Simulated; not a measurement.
# Si on Ca(100): change of the work function

How does Si on the top site change the work function of Ca(100) as the layer fills?

Calculated with an electronic-structure code; plane-wave DFT, PBEsol, built-in PAW.

Report form: the programs' logs are mostly left out.

## (1) Starting point

The cell holds 4 atoms: 4 Ca. Its edges and angles: a = 3.946 Å, b = 3.946 Å, c = 26.370 Å, α = 90.0°, β = 90.0°, γ = 90.0°. Vacuum lies along c.

## (2) The clean slab

The bare slab comes first, as the zero from which every change is counted. The two lowest layers are held at bulk places and the upper ones relax. The dipole correction removes the false field that a one-sided slab makes across the periodic vacuum, so each face gets a flat vacuum level of its own.

Contents of input.yaml:

```yaml
crystal:
  lattice:
    - [3.945655839, 0.0, 0.0]
    - [0.0, 3.945655839, 0.0]
    - [0.0, 0.0, 26.37]
  atoms:
    - { symbol: Ca, position: [0.5, 0.5, 0.3412969283] }
    - { symbol: Ca, position: [0.0, 0.0, 0.4470989761] }
    - { symbol: Ca, position: [0.5, 0.5, 0.5529010239] }
    - { symbol: Ca, position: [0.0, 0.0, 0.6587030717] }
kpoints:
  mp_grid: { grid: [8, 8, 1] }
hamiltonian:
  xc: pbesol
scf:
  occupations: { method: fermi_dirac, width: 0.1 }
  convergence: { dr2_threshold: 1.0e-08 }
efield:
  axis: 3
  dipole_correction: true
  ramp_position: 0.97
  ramp_width: 0.06
relax:
  f_tol: 0.02
  max_steps: 60
  constraints: [{ sites: [0, 1] }]
output:
  write_potential: true
  write_density: true
  volumetric_format: npy
```

On the command line:

```bash
dft run input.yaml --threads 4 --pin off --max-ram 12288MiB --backend cpu --events-out ev --progress --plain --runs-dir out
```

It took 18 s on 4 threads of Arm Neoverse V1, shared host; peak memory 0.7 GiB.

Step by step:

| step | energy less that of the first step (eV) | largest force component (eV/Å) |
| --- | --- | --- |
| 1 | 0.0000 | 0.1955 |
| 2 | -0.0206 | 0.1203 |
| 3 | -0.0306 | 0.0361 |
| 4 | -0.0309 | 0.0186 |

Forces are held to the 8 operations that the run works with; a distortion that breaks them can't arise in this run.

The atoms that moved most (Å):

| atom | dx | dy | dz | length |
| --- | --- | --- | --- | --- |
| Ca4 | 0.000 | 0.000 | -0.376 | 0.376 |
| Ca3 | 0.000 | 0.000 | -0.170 | 0.170 |

This step gave:

```yaml
energy_at_zero_smearing: -7173.9343 eV
work_function_upper_face: 2.784 eV
work_function_lower_face: 2.819 eV
dipole_along_the_normal: 0.003012 e·Å
step_between_the_vacuum_levels: -0.03501 eV
```

Running mean over 2.79 Å of the planar mean; the ramp of the sawtooth is left out. Electron's electrostatic potential energy less the Fermi level against z:

z (Å), electron's electrostatic potential energy less the Fermi level (eV) and a bar from the least value:
```
        4       2.81 ##############################
        5       2.78 ##############################
        6       2.58 #############################
        7       1.50 ########################
        8      -1.81 ########
        9      -2.98 ##
       10      -2.83 ###
       11      -2.70 ####
       12      -2.81 ###
       13      -3.31 #
       14      -2.88 ###
       15      -3.01 ##
       16      -3.44 
       17      -3.02 ##
       18      -1.77 ########
       19       1.50 ########################
       20       2.55 #############################
       21       2.75 ##############################
       22       2.78 ##############################
       23       2.78 ##############################
```

The relaxation took 4 steps and lowered the energy by 0.031 eV; the largest force on the free atoms ends at 0.019 eV/Å.

The work function of the upper face is 2.78 eV.

## (3) The covered slab, k-mesh 3×3×1, coverage 0.111 ML

System of this step: Si/Ca(100). The cell holds 37 atoms: 36 Ca and 1 Si. Cell: a = 11.837 Å, b = 11.837 Å, c = 29.008 Å, α = 90.0°, β = 90.0°, γ = 90.0°. Vacuum lies along c.

The clean slab as it ended is repeated in the plane and the adsorbate is set on one face; the cell's size fixes the coverage, and the k-mesh shrinks with it to keep the sampling density about even. Adsorbate and upper layers relax, since the dipole depends on the height.

Contents of input.yaml:

```yaml
crystal:
  lattice:
    - [11.836967517, 0.0, 0.0]
    - [0.0, 11.836967517, 0.0]
    - [0.0, 0.0, 29.0078098156]
  atoms:
    - { symbol: Ca, position: [0.1666666667, 0.1666666667, 0.310261273] }
    - { symbol: Ca, position: [0.0, 0.0, 0.4064422676] }
    - { symbol: Ca, position: [0.1666666667, 0.1666666667, 0.4967769983] }
    - { symbol: Ca, position: [0.0, 0.0, 0.5858529108] }
    - { symbol: Ca, position: [0.1666666667, 0.5, 0.310261273] }
    - { symbol: Ca, position: [0.0, 0.3333333333, 0.4064422676] }
    - { symbol: Ca, position: [0.1666666667, 0.5, 0.4967769983] }
    - { symbol: Ca, position: [0.0, 0.3333333333, 0.5858529108] }
[... 25 atom lines left out ...]
    - { symbol: Ca, position: [0.6666666667, 0.6666666667, 0.4064422676] }
    - { symbol: Ca, position: [0.8333333333, 0.8333333333, 0.4967769983] }
    - { symbol: Ca, position: [0.6666666667, 0.6666666667, 0.5858529108] }
    - { symbol: Si, position: [0.0, 0.0, 0.689738727] }
kpoints:
  mp_grid: { grid: [3, 3, 1] }
hamiltonian:
  xc: pbesol
scf:
  occupations: { method: fermi_dirac, width: 0.1 }
  convergence: { dr2_threshold: 1.0e-08 }
efield:
  axis: 3
  dipole_correction: true
  ramp_position: 0.97
  ramp_width: 0.06
relax:
  f_tol: 0.02
  max_steps: 60
  constraints:
    - { sites: [0, 1, 4, 5, 8, 9, 12, 13, 16, 17, 20, 21, 24, 25, 28, 29, 32, 33] }
output:
  bader: true
  write_potential: true
  write_density: true
  volumetric_format: npy
```

It took 30 min on 4 threads; peak memory 11 GiB; 2 h of CPU time.

Step by step:

| step | energy less that of the first step (eV) | largest force component (eV/Å) |
| --- | --- | --- |
| 1 | 0.0000 | 0.8696 |
| 2 | -0.1915 | 0.7533 |
| 3 | -0.3584 | 0.3605 |
| 4 | -0.5459 | 0.3137 |
| 5 | -0.7398 | 0.3012 |
| 6 | -0.9363 | 0.2396 |
| 7 | -1.1986 | 0.2901 |
| 8 | -1.5062 | 0.2962 |
| 9 | -1.7850 | 0.2796 |
| 10 | -1.9117 | 0.0640 |
| 11 | -1.9000 | 0.0665 |
| 12 | -1.9223 | 0.0230 |
| 13 | -1.9228 | 0.0121 |

Relaxation step 11 was tried and not accepted.

The run keeps the 8 symmetry operations that it works with, so distortions that break them were not tested.

The atoms that moved most (Å):

| atom | dx | dy | dz | length |
| --- | --- | --- | --- | --- |
| Si37 | 0.000 | 0.000 | -1.727 | 1.727 |
| Ca4 | 0.000 | 0.000 | -1.457 | 1.457 |
| Ca16 | -1.042 | 0.000 | 0.492 | 1.152 |
| Ca12 | 0.000 | 1.042 | 0.492 | 1.152 |
| Ca28 | 1.042 | 0.000 | 0.492 | 1.152 |
| Ca8 | 0.000 | -1.042 | 0.492 | 1.152 |
| Ca3 | 0.233 | 0.233 | -0.077 | 0.339 |
| Ca27 | -0.233 | 0.233 | -0.077 | 0.339 |

Final coordinates:

```xyz
37
Lattice="11.8370 0.0000 0.0000 0.0000 11.8370 0.0000 0.0000 0.0000 29.0078" Properties=species:S:1:pos:R:3
Ca    1.9728    1.9728    9.0000
Ca    0.0000    0.0000   11.7900
Ca    2.2063    2.2063   14.3337
Ca    0.0000    0.0000   15.5376
Ca    1.9728    5.9185    9.0000
Ca    0.0000    3.9457   11.7900
Ca    1.9071    5.9185   14.6458
Ca    0.0000    2.9035   17.4862
Ca    1.9728    9.8641    9.0000
Ca    0.0000    7.8913   11.7900
Ca    2.2063    9.6307   14.3337
Ca    0.0000    8.9335   17.4862
Ca    5.9185    1.9728    9.0000
Ca    3.9457    0.0000   11.7900
Ca    5.9185    1.9071   14.6458
Ca    2.9035    0.0000   17.4862
Ca    5.9185    5.9185    9.0000
Ca    3.9457    3.9457   11.7900
Ca    5.9185    5.9185   14.5363
Ca    3.9675    3.9675   17.1726
Ca    5.9185    9.8641    9.0000
Ca    3.9457    7.8913   11.7900
Ca    5.9185    9.9299   14.6458
Ca    3.9675    7.8695   17.1726
Ca    9.8641    1.9728    9.0000
Ca    7.8913    0.0000   11.7900
Ca    9.6307    2.2063   14.3337
Ca    8.9335    0.0000   17.4862
Ca    9.8641    5.9185    9.0000
Ca    7.8913    3.9457   11.7900
Ca    9.9299    5.9185   14.6458
Ca    7.8695    3.9675   17.1726
Ca    9.8641    9.8641    9.0000
Ca    7.8913    7.8913   11.7900
Ca    9.6307    9.6307   14.3337
Ca    7.8695    7.8695   17.1726
Si    0.0000    0.0000   18.2806
```

This step gave:

```
energy at zero smearing        : -65185.6254 eV
work function, upper face      : 3.006 eV
work function, lower face      : 2.829 eV
dipole along the normal        : -0.1370 e·Å
step between the vacuum levels : 0.1770 eV
```

Running mean over 2.79 Å of the planar mean; the ramp of the sawtooth is left out. The electron's electrostatic potential energy less the Fermi level by z:

| z (Å) | electron's electrostatic potential energy less the Fermi level (eV) |
| --- | --- |
| 4 | 2.82 |
| 5 | 2.79 |
| 6 | 2.59 |
| 7 | 1.50 |
| 8 | -1.81 |
| 9 | -2.96 |
| 10 | -2.82 |
| 11 | -2.70 |
| 12 | -2.76 |
| 13 | -3.04 |
| 14 | -3.01 |
| 15 | -3.14 |
| 16 | -2.80 |
| 17 | -2.73 |
| 18 | -2.23 |
| 19 | 0.510 |
| 20 | 2.46 |
| 21 | 2.93 |
| 22 | 3.00 |
| 23 | 3.00 |
| 24 | 3.01 |
| 25 | 3.01 |

The relaxation took 13 steps and lowered the energy by 1.9 eV; the largest force on the free atoms ends at 0.012 eV/Å.

The covered face has 3.01 eV, +0.22 eV against the clean one; the bare back face has moved by +0.01 eV, a measure of how thin the slab is.

## (4) Adsorbate added, k-mesh 4×4×1, coverage 0.25 ML

System of this step: Si/Ca(100). The cell holds 17 atoms: 16 Ca and 1 Si. Its edges and angles: a = 7.891 Å, b = 7.891 Å, c = 29.008 Å, α = 90.0°, β = 90.0°, γ = 90.0°. Vacuum lies along c.

Another coverage, to see how the dipoles act on each other as their distance changes.

Contents of input.yaml:

```yaml
crystal:
  lattice:
    - [7.891311678, 0.0, 0.0]
    - [0.0, 7.891311678, 0.0]
    - [0.0, 0.0, 29.0078098156]
  atoms:
    - { symbol: Ca, position: [0.25, 0.25, 0.310261273] }
    - { symbol: Ca, position: [0.0, 0.0, 0.4064422676] }
    - { symbol: Ca, position: [0.25, 0.25, 0.4967769983] }
    - { symbol: Ca, position: [0.0, 0.0, 0.5858529108] }
    - { symbol: Ca, position: [0.25, 0.75, 0.310261273] }
    - { symbol: Ca, position: [0.0, 0.5, 0.4064422676] }
    - { symbol: Ca, position: [0.25, 0.75, 0.4967769983] }
    - { symbol: Ca, position: [0.0, 0.5, 0.5858529108] }
    - { symbol: Ca, position: [0.75, 0.25, 0.310261273] }
    - { symbol: Ca, position: [0.5, 0.0, 0.4064422676] }
    - { symbol: Ca, position: [0.75, 0.25, 0.4967769983] }
    - { symbol: Ca, position: [0.5, 0.0, 0.5858529108] }
    - { symbol: Ca, position: [0.75, 0.75, 0.310261273] }
    - { symbol: Ca, position: [0.5, 0.5, 0.4064422676] }
    - { symbol: Ca, position: [0.75, 0.75, 0.4967769983] }
    - { symbol: Ca, position: [0.5, 0.5, 0.5858529108] }
    - { symbol: Si, position: [0.0, 0.0, 0.689738727] }
kpoints:
  mp_grid: { grid: [4, 4, 1] }
hamiltonian:
  xc: pbesol
scf:
  occupations: { method: fermi_dirac, width: 0.1 }
  convergence: { dr2_threshold: 1.0e-08 }
efield:
  axis: 3
  dipole_correction: true
  ramp_position: 0.97
  ramp_width: 0.06
relax:
  f_tol: 0.02
  max_steps: 60
  constraints: [{ sites: [0, 1, 4, 5, 8, 9, 12, 13] }]
output:
  bader: true
  dos: { projected: true, e_range: [-8, 4] }
  write_potential: true
  write_density: true
  volumetric_format: npy
  elf: true
```

Wall time 4.5 min (4 threads); peak memory 3.6 GiB.

Step by step:

| step | energy less that of the first step (eV) | largest force component (eV/Å) |
| --- | --- | --- |
| 1 | 0.0000 | 0.8741 |
| 2 | -0.2131 | 0.7792 |
| 3 | -0.3688 | 0.4515 |
| 4 | -0.5299 | 0.2506 |
| 5 | -0.6056 | 0.1563 |
| 6 | -0.6151 | 0.0281 |
| 7 | -0.6158 | 0.0179 |
| 8 | -0.6162 | 0.0111 |

The run keeps the 8 symmetry operations that it works with, so distortions that break them were not tested.

The atoms that moved most (Å):

| atom | dx | dy | dz | length |
| --- | --- | --- | --- | --- |
| Si17 | 0.000 | 0.000 | -0.907 | 0.907 |
| Ca4 | 0.000 | 0.000 | -0.571 | 0.571 |
| Ca12 | 0.000 | 0.000 | 0.461 | 0.461 |
| Ca8 | 0.000 | 0.000 | 0.461 | 0.461 |
| Ca11 | -0.082 | 0.082 | 0.007 | 0.116 |
| Ca15 | -0.082 | -0.082 | 0.007 | 0.116 |
| Ca3 | 0.082 | 0.082 | 0.007 | 0.116 |
| Ca7 | 0.082 | -0.082 | 0.007 | 0.116 |

Final coordinates:

```cif
data_structure
_symmetry_space_group_name_H-M 'P 1'
_symmetry_Int_Tables_number 1
_cell_length_a 7.8913
_cell_length_b 7.8913
_cell_length_c 29.0078
_cell_angle_alpha 90.000
_cell_angle_beta 90.000
_cell_angle_gamma 90.000
_cell_volume 1806.40
loop_
_atom_site_label
_atom_site_type_symbol
_atom_site_fract_x
_atom_site_fract_y
_atom_site_fract_z
_atom_site_occupancy
Ca1 Ca 0.25000 0.25000 0.31026 1
Ca2 Ca 0.00000 0.00000 0.40644 1
Ca3 Ca 0.26035 0.26035 0.49700 1
Ca4 Ca 0.00000 0.00000 0.56616 1
Ca5 Ca 0.25000 0.75000 0.31026 1
Ca6 Ca 0.00000 0.50000 0.40644 1
Ca7 Ca 0.26035 0.73965 0.49700 1
Ca8 Ca 0.00000 0.50000 0.60174 1
Ca9 Ca 0.75000 0.25000 0.31026 1
Ca10 Ca 0.50000 0.00000 0.40644 1
Ca11 Ca 0.73965 0.26035 0.49700 1
Ca12 Ca 0.50000 0.00000 0.60174 1
Ca13 Ca 0.75000 0.75000 0.31026 1
Ca14 Ca 0.50000 0.50000 0.40644 1
Ca15 Ca 0.73965 0.73965 0.49700 1
Ca16 Ca 0.50000 0.50000 0.58911 1
Si17 Si 0.00000 0.00000 0.65847 1
```

Numbers from this step:

```
energy at zero smearing        : -29314.5755 eV
work function, upper face      : 3.781 eV
work function, lower face      : 2.825 eV
dipole along the normal        : -0.3290 e·Å
step between the vacuum levels : 0.9560 eV
```

The density of states has structure finer than the step of the table below, so its rows give means over 0.25 eV, whole bins alone (the curve runs from -8 to 0.57 eV). Peaks (eV: height): -0.840: 22.4, -0.540: 33.5, -0.360: 30.6, -0.270: 33.5, 0.150: 51.9, 0.390: 58.0, 0.510: 43.0.

Density of states against energy, zero at the Fermi level; means over each step:

| energy (eV) | density of states (states/eV a cell) |
| --- | --- |
| -4.00 | 0 |
| -3.75 | 0.776 |
| -3.50 | 2.53 |
| -3.25 | 2.65 |
| -3.00 | 5.04 |
| -2.75 | 4.74 |
| -2.50 | 2.04 |
| -2.25 | 10.8 |
| -2.00 | 2.75 |
| -1.75 | 10.8 |
| -1.50 | 9.42 |
| -1.25 | 9.28 |
| -1.00 | 15.9 |
| -0.75 | 11.1 |
| -0.50 | 19.7 |
| -0.25 | 20.5 |
| 0.00 | 17.5 |
| 0.25 | 24.0 |

Projected DOS per atom over height of the atomic layer and energy from the Fermi level. Layers: Ca4 Ca4 Ca4 Ca Ca3 Si from below.

Ten even steps from '_' (0.0 states/eV) to '@' (4.6 states/eV), each cell a mean:
```
______..__==
__________++
......____@@
....__....--
............
......__..__
____________
......______
____________
____________
____________
____________
____________
____________
____________
____________
____________
__________@@
____________
____________
____________
____________
```
Columns: height of the atomic layer (Å) from 9 to 19.1 (not evenly spaced); rows upwards: energy from the Fermi level (eV) from -7.96 to 0.545.

ELF in the ca plane at fractional y = 0.000, with atoms of Ca and Si within 0.2 Å of it. It is the smooth field of the valence electrons, not physical close to the nuclei.

Ten even steps from '0' (0.00) to '9' (0.91), each cell a mean:
```
11699983136651279996258657999853100000000000
20378861146652148983158878998752100000000000
41023310256664112321268899987531000000000000
54210012466665311001467788775421000000000000
65432335565556543223556666543210000000000000
65432335665555665433334444321100000000000000
54210012455556665210001232210000000000000000
41023310256666653013320011100000000000000000
20378861145666641158984000000000000000000000
11699983135666641389997200000000000000000000
11798894135666631399898300000000000000000000
20589982135666641279996100000000000000000000
31146630146666652026752001100000000000000000
52101101455556664101100112110000000000000000
65321124565556665421122343221000000000000000
65543345665555654433455555432100000000000000
65321124566666531112466777654310000000000000
52101101356665211111367888886531000000000000
31147630156763125752268889998642100000000000
20589982146651169995158767999753100000000000
11798894136641389897257567899863100000000000
```
Columns run along c (16.0 Å, from fractional 0.35 to 0.91 of the cell), rows up along a (7.9 Å). Atoms in or near the plane, at fractional coordinates: Ca at (0.41, 0.00), Ca at (0.57, 0.00), Ca at (0.41, 0.50), Ca at (0.60, 0.50), Si at (0.66, 0.00).

Valence density in the ca plane at fractional y = 0.000, with atoms of Ca and Si within 0.2 Å of it. It is the smooth field of the valence electrons, not physical close to the nuclei.

Ten steps, logarithmic in the rise over the least value, from '0' (0.0 e/Å³) to '9' (6.6 e/Å³), each cell a mean:
```
12589973111111368986334323432100000000000000
11367752111111246764223333321000000000000000
11133321111111123332122333221000000000000000
11111111111111111111111222110000000000000000
11111111111111111111111111000000000000000000
11111111111111111111111000000000000000000000
11111111111111111111111000000000000000000000
11134321111111111123431000000000000000000000
11367752111111111247763100000000000000000000
12589974111111111379985200000000000000000000
12689974111111111379996200000000000000000000
12478863111111111368875100000000000000000000
11245531111111111135542100000000000000000000
11112211111111111112211000000000000000000000
11111111111111111111111000000000000000000000
11111111111111111111111110000000000000000000
11111111111111111111111111100000000000000000
11122211111111112221112222210000000000000000
11245532111111135553223333321000000000000000
12478863111111258885333333332100000000000000
12689974111111379996334312332100000000000000
```
Columns run along c (16.0 Å, from fractional 0.35 to 0.91 of the cell), rows up along a (7.9 Å). Atoms in or near the plane, at fractional coordinates: Ca at (0.41, 0.00), Ca at (0.57, 0.00), Ca at (0.41, 0.50), Ca at (0.60, 0.50), Si at (0.66, 0.00).

Electrostatic potential energy in the ca plane at fractional y = 0.000, with atoms of Ca and Si within 0.2 Å of it. With pseudopotentials it is smooth inside the atoms' cores, unlike the true potential.

Values in eV, 11 rows by 16 columns, each cell a mean:
```
 -4 -39 -20   2   2 -16 -40  -7 -27 -28   2   4   4   3   3   3
  1  -6  -3   2   2  -2  -6   1  -1  -1   3   4   4   3   3   3
  2   1   2   2   2   2   1   2   3   3   4   4   4   3   3   3
  1  -3  -1   2   2   2  -1  -3   0   3   3   3   3   3   3   3
 -3 -31 -15   1   3   2 -12 -33  -7   2   3   3   3   3   3   3
 -6 -49 -27   1   4   2 -22 -51 -12   1   3   3   3   3   3   3
 -1 -20 -10   2   3   2  -7 -22  -4   2   3   3   3   3   3   3
  2  -1   0   2   2   2   1  -1   2   3   4   4   3   3   3   3
  2   0   1   2   2   1   0   2   3   3   4   4   4   3   3   3
  0 -13  -6   2   2  -5 -13  -1  -6  -6   3   4   4   3   3   3
 -5 -46 -25   1   2 -20 -48  -9 -34 -35   1   4   4   3   3   3
```
Columns run along c (16.0 Å, from fractional 0.35 to 0.91 of the cell; values clipped at the 3rd and 97th percentile), rows up along a (7.9 Å). Atoms in or near the plane, at fractional coordinates: Ca at (0.41, 0.00), Ca at (0.57, 0.00), Ca at (0.41, 0.50), Ca at (0.60, 0.50), Si at (0.66, 0.00).

The relaxation took 8 steps and lowered the energy by 0.62 eV; the largest force on the free atoms ends at 0.011 eV/Å.

By hand: a sheet of dipoles makes a step −p/(ε₀A) in the electron's potential. With e/ε₀ = 180.95 V·Å, p = -0.3290 e·Å and A = 62.27 Å², that is −180.95 × (-0.3290) / 62.27 = +0.956 eV, and the two vacuum levels of the run differ by +0.956 eV.

The covered face has 3.78 eV, +1.00 eV against the clean one; the bare back face has moved by +0.01 eV, a measure of how thin the slab is.

[end of part 1 of 2]

[Logs are printed without paths, hosts, clocks, repeated set-up lines and the standing remarks that a program may print on its own settings, such as how far it seeks lower states.]

[Hosts, paths, dates, database ids (printed as entryN), source tags and the programs' standing remarks are cut or masked in the printed files.]

[Maps of the electrostatic potential energy from the program leave out the sawtooth potential of an applied field or a dipole correction, so their vacuum need not be flat; planar profiles and work functions include it.]

[The density of states shown here was stored with 400 of the rows of the run's finer table, so its peaks can read low, often by over a quarter, or be missed, and its means over a window can be off by a tenth or more.]
